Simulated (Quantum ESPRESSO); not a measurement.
# 1T-SnS2 on 1T-HfS2, AA stacking: a series in the field along the normal, part 2 of 4

Wanted: a table for 1T-SnS2 on 1T-HfS2, AA stacking against the field along the normal, and what can be fitted to it.

Quantum ESPRESSO 7.5; plane-wave DFT, PBE, GBRV ultrasoft pseudopotentials.

So far. Step 2 (Variable-cell relaxation of the reference):  The last row is no step: it is a fresh SCF in the final cell with a new plane-wave basis, +7 meV from the row before.

## Step 3: SCF with pw.x, 0 V/Å

The self-consistent run of this member.

Level of this step: plane-wave DFT, PBE, GBRV ultrasoft pseudopotentials (Quantum ESPRESSO 7.5).

File m0.scf.in:

```
&control
  prefix = 'm0.scf'
  outdir = './out'
  pseudo_dir = './pseudo'
  calculation = 'scf'
  tprnfor = .true.
  tefield = .true.
  dipfield = .true.
/
&system
  ibrav = 0
  nat = 6
  ntyp = 3
  ecutwfc = 40
  ecutrho = 200
  occupations = 'smearing'
  smearing = 'fd'
  degauss = 0.002
  edir = 3
  emaxpos = 0.97
  eopreg = 0.04
  eamp = 0.0
  nbnd = 31
/
&electrons
  conv_thr = 1e-09
  mixing_beta = 0.4
  electron_maxstep = 120
  mixing_mode = 'plain'
/
ATOMIC_SPECIES
  S   32.0600  s_pbe_v1.4.uspp.F.UPF
  Hf  178.4900  hf_pbe_v1.uspp.F.UPF
  Sn  118.7100  sn_pbe_v1.4.uspp.F.UPF
CELL_PARAMETERS angstrom
  3.63152957800000 0.00000000000000 0.00000000000000
  -1.81576478900000 3.14499686900000 0.00000000000000
  0.00000000000000 0.00000000000000 25.22732603300000
ATOMIC_POSITIONS crystal
  S   0.666666666700 0.333333333300 0.340514530200
  Hf  0.000000000000 0.000000000000 0.397864804400
  S   0.333333333300 0.666666666700 0.455130112900
  S   0.666666666700 0.333333333300 0.570664974900
  Sn  0.000000000000 0.000000000000 0.629814409300
  S   0.333333333300 0.666666666700 0.689075402800
K_POINTS automatic
  12 12 1 0 0 0
```

Run with:

```bash
> OMP_NUM_THREADS=1 mpirun -n 4 pw.x -nk 4 -in m0.scf.in > m0.scf.out
```

What it wrote:

```text
[banner, memory and clock lines left out]
Program PWSCF v.7.5 starts
[citation notice left out]

[...]
bravais-lattice index     =            0
     lattice parameter (alat)  =       6.8626  a.u.
     unit-cell volume          =    1944.3642 (a.u.)^3
     number of atoms/cell      =            6
     number of atomic types    =            3
     number of electrons       =        50.00
     number of Kohn-Sham states=           31
     kinetic-energy cutoff     =      40.0000  Ry
     charge density cutoff     =     200.0000  Ry
     scf convergence threshold =      1.0E-09
     mixing beta               =       0.4000
     number of iterations used =            8  plain     mixing
     Exchange-correlation=  SLA  PW   PBX  PBC
                           (   1   4   3   4   0   0   0)

[...]
PseudoPot. # 1 for S  read from file:
     ./pseudo/s_pbe_v1.4.uspp.F.UPF
     Pseudo is Ultrasoft + core correction, Zval =  6.0
     Generated by new atomic code, or converted to UPF format
     Using radial grid of  907 points,  6 beta functions with:
                l(1) =   0
                l(2) =   0
                l(3) =   1
                l(4) =   1
                l(5) =   2
                l(6) =   2
     Q(r) pseudized with  8 coefficients,  rinner =    1.300   1.300   1.300
                                                       1.300   1.300

     PseudoPot. # 2 for Hf read from file:
     ./pseudo/hf_pbe_v1.uspp.F.UPF
     Pseudo is Ultrasoft + core correction, Zval = 12.0
     Generated by new atomic code, or converted to UPF format
     Using radial grid of  921 points,  8 beta functions with:
                l(1) =   0
                l(2) =   0
                l(3) =   0
                l(4) =   1
                l(5) =   1
                l(6) =   2
                l(7) =   2
                l(8) =   3
     Q(r) pseudized with  6 coefficients,  rinner =    1.200   1.200   1.200
                                                       1.200   1.200   1.200
                                                       1.200

     PseudoPot. # 3 for Sn read from file:
     ./pseudo/sn_pbe_v1.4.uspp.F.UPF
     Pseudo is Ultrasoft + core correction, Zval = 14.0
     Generated by new atomic code, or converted to UPF format
     Using radial grid of  891 points,  6 beta functions with:
                l(1) =   0
                l(2) =   0
                l(3) =   1
                l(4) =   1
                l(5) =   2
                l(6) =   2
     Q(r) pseudized with  8 coefficients,  rinner =    1.350   1.350   1.350
                                                       1.350   1.350

     atomic species   valence    mass     pseudopotential
     S                 6.00    32.06000     S ( 1.00)
     Hf               12.00   178.49000     Hf( 1.00)
     Sn               14.00   118.71000     Sn( 1.00)

     No symmetry found

[...]
number of k points=    74  Fermi-Dirac smearing, width (Ry)=  0.0020
[...]
Dense  grid:    93059 G-vectors     FFT dimensions: (  32,  32, 216)

     Smooth grid:    66329 G-vectors     FFT dimensions: (  27,  27, 192)

     Check: negative core charge=   -0.000011

     Initial potential from superposition of free atoms

     starting charge      46.9998, renormalised to      50.0000

     negative rho (up, down):  1.111E-01 0.000E+00

     Adding external electric field

     Computed dipole along edir(3) :
        Dipole               -6.5879 Ry au,        -16.7447 Debye
        Dipole field         -0.0426 Ry au,

        Potential amp.        3.8972 Ry
        Total length         45.7658 bohr

     Starting wfcs are   38 randomized atomic wfcs

     per-process dynamical memory:   151.6 Mb

     Self-consistent Calculation

     iteration #  1     ecut=    40.00 Ry     beta= 0.40
     Davidson diagonalization with overlap
     ethr =  1.00E-02,  avg # of iterations = 13.2

     negative rho (up, down):  1.019E-01 0.000E+00

     Adding external electric field

     Computed dipole along edir(3) :
        Dipole              173.2726 Ry au,        440.4151 Debye
        Dipole field          1.1199 Ry au,

        Potential amp.     -102.5023 Ry
        Total length         45.7658 bohr

     total energy              =    1321.99285247 Ry
     estimated scf accuracy    <    2819.51118976 Ry

     iteration #  2     ecut=    40.00 Ry     beta= 0.40
[...]
c_bands:  1 eigenvalues not converged
     c_bands:  1 eigenvalues not converged
     c_bands:  1 eigenvalues not converged
     c_bands:  1 eigenvalues not converged
     c_bands:  5 eigenvalues not converged
     c_bands:  1 eigenvalues not converged
     c_bands:  2 eigenvalues not converged
     c_bands:  4 eigenvalues not converged
     c_bands:  5 eigenvalues not converged
[...]
negative rho (up, down):  8.624E-02 0.000E+00

[...]
Dipole               56.9385 Ry au,        144.7231 Debye
[...]
total energy              =    -663.02950457 Ry
     estimated scf accuracy    <    6589.03391831 Ry

     iteration #  3     ecut=    40.00 Ry     beta= 0.40
[...]
c_bands:  1 eigenvalues not converged
     c_bands:  1 eigenvalues not converged
     c_bands:  1 eigenvalues not converged
[...]
negative rho (up, down):  7.803E-02 0.000E+00

[...]
Dipole               48.0116 Ry au,        122.0334 Debye
[...]
total energy              =    -712.17372116 Ry
     estimated scf accuracy    <    2713.61099536 Ry

     iteration #  4     ecut=    40.00 Ry     beta= 0.40
[...]
negative rho (up, down):  7.359E-02 0.000E+00

[...]
Dipole               39.9407 Ry au,        101.5191 Debye
[...]
total energy              =    -574.29428627 Ry
     estimated scf accuracy    <    1868.58115401 Ry

     iteration #  5     ecut=    40.00 Ry     beta= 0.40
[...]
negative rho (up, down):  6.652E-02 0.000E+00

[...]
Dipole               28.5437 Ry au,         72.5510 Debye
[...]
total energy              =    -404.18316172 Ry
     estimated scf accuracy    <    1442.44300821 Ry

     iteration #  6     ecut=    40.00 Ry     beta= 0.40
[...]
c_bands:  5 eigenvalues not converged
     c_bands:  4 eigenvalues not converged
     c_bands:  4 eigenvalues not converged
     c_bands:  5 eigenvalues not converged
     c_bands:  3 eigenvalues not converged
     c_bands:  4 eigenvalues not converged
[...]
negative rho (up, down):  7.531E-02 0.000E+00

[...]
Dipole               31.7969 Ry au,         80.8198 Debye
[...]
total energy              =    -445.13833980 Ry
     estimated scf accuracy    <     190.67910531 Ry

[...]
iteration # 44     ecut=    40.00 Ry     beta= 0.40
[...]
negative rho (up, down):  1.113E-01 0.000E+00

[...]
Dipole               -0.0043 Ry au,         -0.0109 Debye
[...]
total energy              =    -415.02323830 Ry
     estimated scf accuracy    <       0.00000004 Ry

     iteration # 45     ecut=    40.00 Ry     beta= 0.40
[...]
negative rho (up, down):  1.113E-01 0.000E+00

[...]
Dipole               -0.0044 Ry au,         -0.0111 Debye
[...]
total energy              =    -415.02323832 Ry
     estimated scf accuracy    <          7.2E-09 Ry

     iteration # 46     ecut=    40.00 Ry     beta= 0.40
[...]
negative rho (up, down):  1.113E-01 0.000E+00

[...]
Dipole               -0.0044 Ry au,         -0.0112 Debye
[...]
total energy              =    -415.02323832 Ry
     estimated scf accuracy    <          1.2E-09 Ry

     iteration # 47     ecut=    40.00 Ry     beta= 0.40
[...]
negative rho (up, down):  1.113E-01 0.000E+00

[...]
Dipole               -0.0044 Ry au,         -0.0111 Debye
[...]
End of self-consistent calculation

          k = 0.0000 0.0000 0.0000 (  8195 PWs)   bands (ev):

   -62.0860 -30.7488 -30.6378 -30.6378 -21.2610 -21.2610 -21.2142 -21.1878
   -21.1878 -14.0099 -13.0199 -12.2639 -11.5995  -5.5706  -4.2061  -2.7863
    -2.7863  -1.6926  -0.9028  -0.9028  -0.6851  -0.5260  -0.5260  -0.1916
    -0.1916   1.9262   1.9262   2.1500   2.7429   3.4916   5.0790

          k = 0.0000 0.0962 0.0000 (  8224 PWs)   bands (ev):

   -62.0856 -30.7462 -30.6510 -30.6408 -21.2650 -21.2563 -21.2109 -21.1913
   -21.1879 -13.9315 -12.9399 -12.2053 -11.6041  -5.5704  -4.1330  -2.9730
    -2.7448  -1.6203  -1.4497  -1.1306  -0.8816  -0.6948  -0.5244  -0.4801
    -0.3699   1.9487   2.1741   2.4043   2.9094   3.8981   4.9222

[...]
the Fermi energy is     0.3992 ev

!    total energy              =    -415.02323832 Ry
     estimated scf accuracy    <          2.0E-10 Ry
     smearing contrib. (-TS)   =      -0.00000000 Ry
     internal energy E=F+TS    =    -415.02323832 Ry

     The total energy is F=E-TS. E is the sum of the following terms:
     one-electron contribution =   -2116.47807279 Ry
     hartree contribution      =    1068.16499783 Ry
     xc contribution           =    -152.64111403 Ry
     ewald contribution        =     785.93095055 Ry
     electric field correction =       0.00000012 Ry

     convergence has been achieved in  47 iterations

     negative rho (up, down):  1.113E-01 0.000E+00

     Forces acting on atoms (cartesian axes, Ry/au):

     atom    1 type  1   force =    -0.00000004   -0.00000008   -0.00322435
     atom    2 type  2   force =    -0.00000006   -0.00000010   -0.00286724
     atom    3 type  1   force =    -0.00000002   -0.00000005   -0.00062518
     atom    4 type  1   force =    -0.00000002   -0.00000005    0.00086137
     atom    5 type  3   force =     0.00000016    0.00000039    0.00261982
     atom    6 type  1   force =    -0.00000002   -0.00000011    0.00323559

     Total force =     0.006090     Total SCF correction =     0.000078

[...]
```

Elapsed: 12 min, on 4 MPI ranks of Arm Neoverse V2, shared host; peak memory 1.2 GiB; 48 min of CPU time.

This step gave:

| Property | Result |
| --- | --- |
| free energy | -5646.6788 eV |
| Fermi energy | 0.3992 eV |
| dipole along the normal | -0.002311 e·Å |
| valence top, on the run's zero | -0.1916 eV |
| conduction bottom, on the run's zero | 0.9953 eV |
| gap by band count | 1.187 eV |

## Step 4: Potential by pp.x, 0 V/Å

plot_num = 11 writes the bare and Hartree potential, from which vacuum levels or, in a crystal, the mean potential are read.

File m0.pot.in:

```
&inputpp
  prefix = 'm0.scf'
  outdir = './out'
  filplot = 'm0.pot.dat'
  plot_num = 11
/
```

Run with:

```bash
> OMP_NUM_THREADS=1 mpirun -n 4 pp.x -in m0.pot.in > m0.pot.out
```

What it wrote:

```text
[banner, memory and clock lines left out]
Program POST-PROC v.7.5 starts

          URL

     ./out/m0.scf.save/

     IMPORTANT: XC functional enforced from input :
     Exchange-correlation= PBE
                           (   1   4   3   4   0   0   0)
     Any further DFT definition will be discarded
     Please, verify this is what you really want

     Check: negative core charge=   -0.000011

     negative rho (up, down):  1.113E-01 0.000E+00

     Adding external electric field

     Computed dipole along edir(3) :
        Dipole               -0.0044 Ry au,         -0.0111 Debye
        Dipole field         -0.0000 Ry au,

        Potential amp.        0.0026 Ry
        Total length         45.7658 bohr

     Calling punch_plot, plot_num =  11

     Adding external electric field

     Computed dipole along edir(3) :
        Dipole               -0.0044 Ry au,         -0.0111 Debye
        Dipole field         -0.0000 Ry au,

        Potential amp.        0.0026 Ry
        Total length         45.7658 bohr

     Writing data to file  m0.pot.dat
     Message from routine chdens:
     namelist plot not found or invalid, exiting
```

Elapsed: 1.2 s, on 4 MPI ranks; peak memory 0.18 GiB.

Numbers from this step:

* slope of the potential above: 3.47e-5 eV/Å
* upper vacuum line continued to the top atoms, over the valence top: 6.466 eV
* slope of the potential below: -1.95e-5 eV/Å
* lower vacuum line continued to the bottom atoms, over the valence top: 6.430 eV
* vacuum level at the upper face over the valence top of the mesh: 6.466 eV
* vacuum level at the lower face over the valence top of the mesh: 6.430 eV

Electrostatic potential energy of an electron, with the sawtooth; zero at the highest filled level of the SCF mesh. Potential energy, planar mean against z:

```csv
z (Å),"potential energy, planar mean (eV)"
0.0,6.44
0.5,6.43
1.0,6.43
1.5,6.43
2.0,6.43
2.5,6.43
3.0,6.43
3.5,6.43
4.0,6.43
4.5,6.43
5.0,6.43
5.5,6.43
6.0,6.42
6.5,6.37
7.0,6.17
7.5,5.13
8.0,0.263
8.5,-8.47
9.0,-7.09
9.5,-5.21
10.0,-4.84
10.5,-5.31
11.0,-6.50
11.5,-9.00
12.0,-1.16
12.5,4.68
13.0,5.57
13.5,3.89
14.0,-3.72
14.5,-8.94
15.0,-4.95
15.5,-9.62
16.0,-12.4
16.5,-6.64
17.0,-6.59
17.5,-8.15
18.0,0.719
18.5,5.22
19.0,6.21
19.5,6.41
20.0,6.45
20.5,6.46
21.0,6.47
21.5,6.47
22.0,6.47
22.5,6.47
23.0,6.47
23.5,6.47
24.0,6.47
24.5,6.46
25.0,6.45
```

[end of part 2 of 4]

[Logs are printed without paths, hosts, clocks, repeated set-up lines and the standing remarks that a program may print on its own settings, such as how far it seeks lower states.]

[Hosts, paths, dates, database ids (printed as entryN), source tags and the programs' standing remarks are cut or masked in the printed files.]

[Maps of the electrostatic potential energy from the unnamed code leave out the sawtooth potential of an applied field or a dipole correction, so their vacuum need not be flat; planar profiles and work functions include it.]
